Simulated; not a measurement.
# What other settings do to the phonons of PbS(001) slab, 2 layers, part 2 of 2

Which inputs matter for the phonons of PbS(001) slab, 2 layers, and which break the run?

DFT PBEsol, scalar-relativistic, plane waves, PAW.

So far, highest frequency on the path or at a solved wavevector (cm⁻¹): step 3 (response at finite wavevector) 268.

### Step 4. Test: finite displacements in a 3×3×3 supercell

The change under test: finite displacements in a 3×3×3 supercell. Against the base run the input also has no typed dielectric and Born tensors and a cap on SCF iterations.

Contents of input.yaml:

```yaml
crystal:
  lattice:
    - [2.9472499588, 2.9472499588, 0.0]
    - [-2.9472499588, 2.9472499588, 0.0]
    - [0.0, 0.0, 29.74000956]
  atoms:
    - { symbol: Pb, position: [0.0, 0.0, 0.2213236739] }
    - { symbol: Pb, position: [0.5, 0.5, 0.315663376] }
    - { symbol: S, position: [0.5, 0.5, 0.2261371633] }
    - { symbol: S, position: [0.0, 0.0, 0.3108498867] }
  periodic: [true, true, false]
kpoints:
  mp_grid: { grid: [8, 8, 1] }
hamiltonian:
  xc: pbesol
scf:
  occupations: { method: fixed }
  max_iter: 100
output:
  eigenvalues: true
phonons:
  method: fd
  supercell: [3, 3, 3]
  temperatures: { t_max: 1000, t_step: 50 }
  qpath:
    path: [[0.0, 0.0, 0.0], [0.0, 0.5, 0.0], [0.5, 0.5, 0.0], [0.0, 0.0, 0.0]]
    npoints: 10
```

Launch:

```console
> dft run input.yaml --threads 8 --pin off --max-ram 14336MiB --backend cpu --events-out ev --progress --plain --runs-dir out
```

Numbers of over 12 decimals in the logs are rounded to 6 here.

What it wrote:

```text
Error: 2 input errors — fix all and re-run
  1. invalid value for `phonons.supercell`: axis 0: the count 3 must divide kpoints.mp_grid.grid dimension 8 — the displaced supercells solve the k-mesh folded onto them, whose points must be the deck's own; the next dimension that the batch's repeats divide is 9
  2. invalid value for `phonons.supercell`: axis 1: the count 3 must divide kpoints.mp_grid.grid dimension 8 — the displaced supercells solve the k-mesh folded onto them, whose points must be the deck's own; the next dimension that the batch's repeats divide is 9
```

Run time: 0.03 s. Hardware: 8 threads of Arm Neoverse N1, shared host; peak memory 0.033 GiB.

The program refused the input before any cycle.

The program's message: “Error: 2 input errors — fix all and re-run
  1. invalid value for `phonons.supercell`: axis 0: the count 3 must divide kpoints.mp_grid.grid dimension 8 — the displaced supercells solve the k-mesh fold …”

The fault put into the input: a supercell that doesn't divide the k mesh.

### Step 5. Test: a typed displacement of 0.0005 Å

The change under test: a typed displacement of 0.0005 Å. A short step drowns in force noise and a long one picks up anharmonic terms. Against the base run the input also has finite displacements, to which this key belongs, in place of linear response, in the unit cell and no typed dielectric and Born tensors.

input.yaml, the sections that differ from step 4:

```yaml
scf:
  occupations: { method: fixed }
phonons:
  method: fd
  supercell: [1, 1, 1]
  amplitude: 0.0005
# crystal, kpoints, hamiltonian, output: as in step 4
```

What it wrote:

```text
[...]
Crystal: 4 atoms, lattice volume = 516.660 Å³
Basis set: ecut = 420 eV, 10027 PW (Γ), exchange–correlation on 60×60×400 points (8 copies of the dense FFT grid, shifted against one another)
Bands: 24, of which v1, the nominal top of the filled ones, is band 20 counted from 1 (19 counted from 0)
Symmetry: 16 space group operations
k-points: 15 of 64
[...]
SCF iter   1: F=—  HF=-25281.477370 eV  |F-HF|=—  |Δ(HF+E_count)|=         —  Δρ=1.74e-3  dr2=4.29e-2  ethr=1.77e-3  ⟨swp⟩=7.4  Hψ=1997  notcnv=0  defer=24
[...]
SCF iter  11: F=-25281.467463 eV  HF=-25281.467463 eV  |F-HF|=2.91e-11  |Δ(HF+E_count)|=  2.18e-11  Δρ=5.98e-9  dr2=3.03e-13  ethr=1.00e-12  ⟨swp⟩=19.4  Hψ=3156  notcnv=0
[...]
SCF 1 converged in 11 iterations: F = -25281.467463 eV  dr2 = 3.03e-13
[...]
Symmetry: 2 space group operations
k-points: 21 of 64 (time reversal used)
[...]
iter 1 solved again at ethr=3.85e-9 eV; its pass at ethr=3.10e-3 eV (dr2=1.54e-6 eV) is discarded
[...]
SCF iter   8: F=-25281.467463 eV  HF=-25281.467463 eV  |F-HF|=0.00e0  |Δ(HF+E_count)|=  3.27e-11  Δρ=4.20e-9  dr2=9.47e-14  ethr=1.00e-12  ⟨swp⟩=9.0  Hψ=3045  notcnv=0
SCF 2 converged in 8 iterations: F = -25281.467463 eV  dr2 = 9.47e-14
[...]
SCF iter   9: F=-25281.467463 eV  HF=-25281.467463 eV  |F-HF|=2.91e-11  |Δ(HF+E_count)|=  2.55e-11  Δρ=6.57e-9  dr2=1.29e-13  ethr=1.00e-12  ⟨swp⟩=5.3  Hψ=2468  notcnv=0
SCF 3 converged in 9 iterations: F = -25281.467463 eV  dr2 = 1.29e-13
[...]
SCF iter   8: F=-25281.467463 eV  HF=-25281.467463 eV  |F-HF|=3.64e-12  |Δ(HF+E_count)|=  1.09e-11  Δρ=6.04e-9  dr2=1.81e-13  ethr=1.00e-12  ⟨swp⟩=6.0  Hψ=3200  notcnv=0
SCF 4 converged in 8 iterations: F = -25281.467463 eV  dr2 = 1.81e-13
[...]
SCF iter   9: F=-25281.467463 eV  HF=-25281.467463 eV  |F-HF|=5.82e-11  |Δ(HF+E_count)|=  2.91e-11  Δρ=4.28e-9  dr2=6.92e-14  ethr=1.00e-12  ⟨swp⟩=5.5  Hψ=2531  notcnv=0
SCF 5 converged in 9 iterations: F = -25281.467463 eV  dr2 = 6.92e-14
SCF converged after 11 iterations
Free energy (F): -25281.467463 eV
[...]
Internal energy: -25281.467463 eV  (E = F + TS)
E sigma→0 (E₀):  -25281.467463 eV
Fermi energy:    -4.474600 eV
[...]
--- Forces (eV/Å), atoms counted from 1 ---
  atom   1  Pb     0.00000000     0.00000000     0.00083533
  atom   2  Pb     0.00000000     0.00000000    -0.00083533
  atom   3  S     -0.00000000     0.00000000     0.00072574
  atom   4  S     -0.00000000     0.00000000    -0.00072574
  max |Σ_I F_I| component: 2.37e-22 eV/Å
--- Band table (eV; the first three rows and the last of 15) ---
  k-point 0: bands = [... 16 lower, -7.2121, -6.0832, -6.0832, -4.8321, -2.5697, -0.5093 (-0.5118°), 0.1533, 0.1685]
  k-point 1: bands = [... 16 lower, -7.0074, -5.9817, -5.7789, -4.8818, -2.5094, -0.4817 (-0.4826°), -0.1419, 0.1747]
  k-point 2: bands = [... 16 lower, -6.5331, -5.7287, -5.1083, -5.0630, -2.2782, -1.6680, -0.7432, -0.5063]
  k-point 14: bands = [... 16 lower, -7.5365, -7.5365, -6.0559, -6.0559, -0.3916, -0.3916, 0.7265, 0.7265]
  ° read free of the cell's end (the report's vacuum.weakly_bound_levels)
--- Phonons: 4 displaced members + reference (amplitude 0.0005 Å, Σ member SCF iterations 34) ---
  symmetry images taken by strict's conditions (phonons.symmetry_images: auto; settled by no image being taken that strict refuses)
  ASR residual: 2.374e-4 → 0.000e0 eV/Å²; symmetrization residual: 1.507e-4 eV/Å²
  largest component of a force at the reference: 8.4e-4 eV/Å
  ASR residual per site (eV/Å²): 2.23e-4 2.23e-4 2.37e-4 2.37e-4
[...]
```

It took 26 s on 8 threads; peak memory 1.1 GiB.

Numbers from this step:

```
sum-rule residual before enforcement : 2.37e-4 eV/Å²
```

Without the LO-TO term. Patterns of degenerate modes are one choice out of their space. Modes at Γ, with each element's share of the kinetic energy:

| mode | frequency (cm⁻¹) | symmetry | Pb % | S % |
| --- | --- | --- | --- | --- |
| 1 | 0.0 | acoustic | 87 | 13 |
| 2 | 0.0 | acoustic | 87 | 13 |
| 3 | 0.0 | acoustic | 87 | 13 |
| 4 | 37.0 | Eg | 99 | 1 |
| 5 | 37.0 | Eg | 99 | 1 |
| 6 | 60.9 | A1g | 88 | 12 |
| 7 | 64.5 | Eu | 13 | 87 |
| 8 | 64.5 | Eu | 13 | 87 |
| 9 | 152.8 | Eg | 1 | 99 |
| 10 | 152.8 | Eg | 1 | 99 |
| 11 | 212.1 | A1g | 12 | 88 |
| 12 | 267.6 | A2u | 13 | 87 |

With finite displacements and a typed displacement of 0.0005 Å in place of linear response, the modes at Γ move by less than 0.1 cm⁻¹.

### Step 6. Summary of results

| Quantity | Value |
| --- | --- |
| highest optical mode at the zone centre (no LO-TO term), base | 268 cm⁻¹ |
| lowest optical zone-centre mode, base | 37.0 cm⁻¹ |
| highest optical mode at the zone centre (no LO-TO term), a typed displacement of 0.0005 Å | 268 cm⁻¹ |
| lowest optical zone-centre mode, a typed displacement of 0.0005 Å | 37.0 cm⁻¹ |

In words: With finite displacements in a 3×3×3 supercell the run was refused at the start: a supercell that doesn't divide the k mesh. With finite displacements and a typed displacement of 0.0005 Å in place of linear response, the modes at Γ move by less than 0.1 cm⁻¹. In a sheet or slab the interpolated bending branch near Γ is rough, since the rotational sum rule isn't imposed. Dielectric tensors refer to the cell with its vacuum. Spin-orbit coupling is left out, which can matter for the heavy elements here. The starting cell was built on a prototype and not taken from a measurement. These are harmonic frequencies at zero temperature: anharmonic shifts, linewidths and thermal expansion are left out.

[Logs are printed without paths, hosts, clocks, repeated set-up lines and the standing remarks that a program may print on its own settings, such as how far it seeks lower states.]

[Hosts, paths, dates, database ids (printed as entryN), source tags and the programs' standing remarks are cut or masked in the printed files.]
